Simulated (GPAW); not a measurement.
# MoS2 (2H monolayer): G0W0 with GPAW, start to end, part 2 of 2

How does a plane-wave GW calculation on MoS2 (2H monolayer) run from the first input to the gap?

GPAW 26.7.0; PBE and many-body steps on it, plane waves. Known limits of the many-body steps: not at the basis limit; no spin-orbit coupling.

So far. Step 4 (Bands along the symmetry lines): The gap is 1.655 eV, as in the run before at this level. Step 5 (Empty states on the mesh, 12×12×1 mesh, 296 bands): On this mesh the gap is 1.655 eV.

## Step 6: Screening and self-energy, 12×12×1 mesh, 133 bands, screening to 60 eV

Now the one-shot GW correction: screening in the RPA, then the self-energy of the levels asked for.

This step: G0W0 on PBE, plane waves, PAW.

The input, run.py:

```python
import json
import numpy as np
from gpaw.mpi import world
from gpaw.response.g0w0 import G0W0

gw = G0W0('full.gpw',
    filename='gw',
    kpts=[0, 9],
    bands=(11, 15),
    ecut=60,
    nbands=133,
    truncation='2D',
    integrate_gamma='sphere',
    q0_correction=True,
    frequencies={'type': 'nonlinear', 'domega0': 0.15, 'omega2': 15.0},
    eta=0.1,
    nblocksmax=True)
gw.calculate()
res = {mode: {k: v for k, v in r.items() if k != 'sigma_eskwn'}
       for mode, r in gw.all_results.items()}

if world.rank == 0:
    with open('result.json', 'w') as f:
        json.dump(res, f, default=lambda x: x.tolist())
```

The run is started by

```console
> mpirun -n 16 gpaw python run.py
```

Numbers of over 12 decimals in the logs are rounded to 6 here.

The program printed:

```text
Using integrator: PointIntegrator
NonLinearFrequencyDescriptor(from 0.000 to 118.739 eV, 186 points)
Nonperiodic BCs:  [False False  True]
Using integrator: PointIntegrator
NonLinearFrequencyDescriptor(from 0.000 to 118.739 eV, 186 points)
Nonperiodic BCs:  [False False  True]
Applying analytical 2D correction to W:
    Evaluating Gamma point contribution to W on a 15x15x1 grid
  ___  _ _ _
 |   || | | |
 | | || | | |
 |__ ||_____|
 |___|

BZ k-points: Symmetries present (total): 12

  [... matrices ...]
144 k-points: 12 x 12 x 1 Monkhorst-Pack grid + [1/24,1/24,0.000000]
19 k-points in the irreducible part of the Brillouin zone
       k-points in crystal coordinates                weights
   0:    -0.00000000   -0.00000000    0.00000000          1/144
   1:     0.08333333   -0.00000000    0.00000000          6/144
   2:     0.16666667   -0.08333333    0.00000000          6/144
   3:     0.16666667   -0.00000000    0.00000000          6/144
   4:     0.25000000   -0.08333333    0.00000000         12/144
   5:     0.25000000   -0.00000000    0.00000000          6/144
   6:     0.33333333   -0.16666667    0.00000000          6/144
   7:     0.33333333   -0.08333333    0.00000000         12/144
   8:     0.33333333   -0.00000000    0.00000000          6/144
   9:     0.33333333    0.33333333    0.00000000          2/144
          ...
  18:     0.50000000    0.50000000    0.00000000          3/144

Distributing spins, k-points and bands (1 x 2 x 4) over 2 processes
Number of blocks: 8

Quasi particle states:
k-points (IBZ indices): [0, 9]
Band range: (11, 15)
  [... matrices ...]
Computational parameters:
Plane wave cut-off: 60 eV
Number of bands: 133
Coulomb cutoff: 2D
Broadening: 0.1 eV

fxc modes: GW
Kernel: RPA
Using full-frequency real axis integration
Summing all q:

Calculating screened Coulomb potential
2D Coulomb truncation
NonLinearFrequencyDescriptor(from 0.000 to 118.739 eV, 186 points)
Removing empty qpoint cache files...

Calculating chi0 body with:
    Ground state adapter containing:
    Number of spins: 1
    Number of kpoints: 144
    Number of irreducible kpoints: 19
    Number of completely occupied states: 13
    Number of partially occupied states: 13
    Occupied states memory: 3.65625 M / cpu

    Linear response parametrization:
    q_c: [-2.0816681711721685e-17, -2.0816681711721685e-17, 0.0]
    Number of frequency points: 186
    Planewave cutoff: 60.0
    Number of bands: 133
    Number of planewaves: 115
    Broadening (eta): 0.1
    comm.size: 16
    kncomm.size: 2
    blockcomm.size: 8

    Memory estimate of potentially large arrays:
        chi0_wGG: 4.691792 M / cpu
Integrating chi0 body.

Symmetries of q_c:
    Direct symmetries (Uq -> q): 12
    Indirect symmetries (TUq -> q): 12
In total 24 allowed symmetries.

  [... matrices ...]
19 groups of equivalent kpoints. 86.805556% reduction.

Integral kind: spectral function
Integrating chi0 head and wings.

Symmetries of q_c:
    Direct symmetries (Uq -> q): 12
    Indirect symmetries (TUq -> q): 12
In total 24 allowed symmetries.

  [... matrices ...]
19 groups of equivalent kpoints. 86.805556% reduction.

Integral kind: spectral function wings

Calculating chi0 body with:
    Ground state adapter containing:
    Number of spins: 1
    Number of kpoints: 144
    Number of irreducible kpoints: 19
    Number of completely occupied states: 13
    Number of partially occupied states: 13
[... the further q-points ...]

Results:
f:      Occupation numbers
eps:     KS-eigenvalues [eV]
vxc:     KS vxc [eV]
exx:     Exact exchange [eV]
sigma:   Self-energies [eV]
dsigma:  Self-energy derivatives
Z:       Renormalization factors
qp:      QP-energies [eV]

k-point 0 (0): (-0.000, -0.000, 0.000)                GW
band       f     eps     vxc     exx   sigma  dsigma       Z      qp
                                                                   GW
  11   1.000  -1.715 -18.574 -20.161   1.851  -0.378   0.725  -1.523
  12   1.000  -0.245 -17.711 -18.645   1.207  -0.376   0.727  -0.046
  13   0.000   2.515 -18.499 -13.738  -3.186  -0.371   0.729   3.663
  14   0.000   2.515 -18.499 -13.738  -3.186  -0.371   0.729   3.663

k-point 1 (9): (0.333, 0.333, 0.000)                GW
band       f     eps     vxc     exx   sigma  dsigma       Z      qp
                                                                   GW
  11   1.000  -2.366 -16.842 -19.843   2.832  -0.449   0.690  -2.483
  12   1.000  -0.256 -18.930 -19.220   0.804  -0.370   0.730   0.120
  13   0.000   1.410 -20.597 -16.286  -2.523  -0.371   0.730   2.714
  14   0.000   2.809 -17.958 -12.765  -3.534  -0.367   0.731   4.022
```

The job ended after 1.8 min (16 MPI ranks of Arm Neoverse V2, shared host; peak memory 5 GiB).

Numbers from this step:

| Property | Result |
| --- | --- |
| G0W0 gap on the points computed | 2.594 eV |
| least direct G0W0 gap on the computed points | 2.594 eV |
| Z at the valence top | 0.7301 |
| Z at the conduction bottom | 0.7295 |
| starting gap on the mesh | 1.655 eV |
| k of the valence top | 0.3333, 0.3333, 0 |
| k of the conduction bottom | 0.3333, 0.3333, 0 |

The gap on the mesh goes from 1.65 eV to 2.59 eV, a correction of +0.94 eV.

Limits: finite bands, cutoff and mesh; no spin-orbit coupling. v1 is the top filled band, c1 the lowest empty one. Levels before and after the correction, in eV, zero at the valence-band top of each column:

```csv
,conduction bottom,valence top
Kohn-Sham,1.65,0.00
G0W0,2.59,0.00
```

```csv
,level,energy (eV)
Kohn-Sham,(0.333 0.333 0) v2,-2.121
Kohn-Sham,(0.333 0.333 0) v1,-0.011
Kohn-Sham,(0.333 0.333 0) c1,1.655
Kohn-Sham,(0.333 0.333 0) c2,3.053
G0W0,(0.333 0.333 0) v2,-2.602
G0W0,(0.333 0.333 0) v1,0.000
G0W0,(0.333 0.333 0) c1,2.594
G0W0,(0.333 0.333 0) c2,3.902
```

## Step 7: Where the time went

Times are wall times on 16 MPI ranks of Arm Neoverse V2, shared host, good to a factor of about two.

```csv
step,time,share,memory (GiB)
relaxation,26 s,13 %,3.0
ground state,5.2 s,3 %,2.3
bands along the symmetry lines,4.8 s,2 %,2.7
empty states on the mesh,54 s,27 %,10
screening and self-energy,1.8 min,55 %,5.0
```

## Step 8: What came out

| Item | Value |
| --- | --- |
| PBE gap | 1.65 eV, indirect (only 11 meV under the direct gap) |
| G0W0 gap on the mesh | 2.59 eV |
| GW settings | 12×12×1 mesh, 133 bands, screening to 60 eV, full frequency, Hilbert transform |
| known limits | not at the basis limit; no spin-orbit coupling |

**Reading.** G0W0 moves the gap on the mesh from 1.65 eV to 2.59 eV (+0.94 eV), with Z of 0.73 and 0.73 at the edges. Only 2 of the mesh's irreducible points were corrected, so a valley elsewhere could overtake. The dearest step here is «screening and self-energy». Against experiment, by G0W0@PBE: the gap of 2.59 eV lies +0.59 eV from the measured 2 eV (electronic, 300 K, on HOPG, 2018); the direct gap of 2.59 eV lies +0.74 eV from the measured 1.85 eV (exciton, 2018); the gap of 2.59 eV lies +0.19 eV from the measured 2.4 eV (electronic, on HOPG, 2021); the direct gap of 2.59 eV lies +0.66 eV from the measured 1.936 eV (exciton, 0 K, encapsulated, 2019); the gap of 2.59 eV lies +0.15 eV from the measured 2.44 eV (electronic, 300 K, on SiO2, 2019). An exciton line or allowed optical edge lies below the quasiparticle gap by the binding energy; a forbidden edge can push the onset above it. The computed sheet is free-standing; a substrate or cover screens it further and lowers both gap and binding, while the exciton line moves little. The calculation has static nuclei and no excitons; a measured gap holds zero-point and thermal motion, which mostly lowers it. Bands and cutoff are finite, so the gap is not at the basis limit. The miss can reach some tenths of an eV and take either sign; the mesh is an error of its own. These stock PAW sets were not made for GW. In the G0W0 run levels were corrected at 2 k points alone, so a gap called «on the mesh» is the least over those, and an edge elsewhere would be missed. The many-body steps are scalar-relativistic: spin-orbit coupling is not in them.

[Paths, hosts, dates, memory and timing lines, banners, echoed tables and standing remarks are left out of the program output.]

[Logs are printed without paths, hosts, clocks, repeated set-up lines and the standing remarks that a program may print on its own settings, such as how far it seeks lower states.]

[Runs of the session that timed out or met a known fault of the program may be left out.]

[Hosts, paths, dates, database ids (printed as entryN), source tags and the programs' standing remarks are cut or masked in the printed files.]
